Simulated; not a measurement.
# Calculated records

5-layer 1T-CdF2 (AA) in a perpendicular field. The cell holds 15 atoms: 10 F and 5 Cd. Its edges and angles: a = 3.537 Å, b = 3.537 Å, c = 36.956 Å, α = 90.0°, β = 90.0°, γ = 120.0°. Regions: layer 1: 1T-CdF2, 3 atoms (2 F and 1 Cd); layer 2: 1T-CdF2, 3 atoms (2 F and 1 Cd); layer 3: 1T-CdF2, 3 atoms (2 F and 1 Cd); layer 4: 1T-CdF2, 3 atoms (2 F and 1 Cd); layer 5: 1T-CdF2, 3 atoms (2 F and 1 Cd). Vacuum lies along c. The calculation used plane-wave DFT, PBE-D3(BJ), built-in PAW (and 2 further levels or steps), with cutoff 420 eV, 18×18×1 k-mesh, Fermi-Dirac occupations, smearing width 0.02585 eV, 5 layers, stack 5-layer 1T-CdF2 (AA), PAW set soft 2 in one of its runs. The gap without field is 3.23 eV, the ionisation energy, upper face is 8.76 eV and the electron affinity, upper face is 5.54 eV. The equivalent conductor thickness, atoms held is 11.8 Å and the equivalent conductor thickness, atoms relaxed is 16.3 Å. It took 11 runs, 37 min in all on 4 threads of Arm Neoverse V1, shared host (the runs of this entry). The induced dipole equals that of a perfect conductor 11.76 Å thick, while the outer atoms lie 18.96 Å apart; an out-of-plane ε follows only once a thickness t is chosen, by 1 − 1/ε = 11.76 Å / t. The gap goes from 3.23 eV to 1.44 eV at 0.3 V/Å. In a field the lowest empty level of a wide-gap layer can be a state in the vacuum, whose place depends on the cell. The program's warnings: xc potential rough in thin density. Semilocal functionals give gaps that are too small, and excitons are not included. Spin-orbit coupling is left out, which matters for the bands of elements this heavy.

[Hosts, paths, dates, database ids (printed as entryN), source tags and the programs' standing remarks are cut or masked in the printed files.]

[Maps of the electrostatic potential energy from the program leave out the sawtooth potential of an applied field or a dipole correction, so their vacuum need not be flat; planar profiles and work functions include it.]
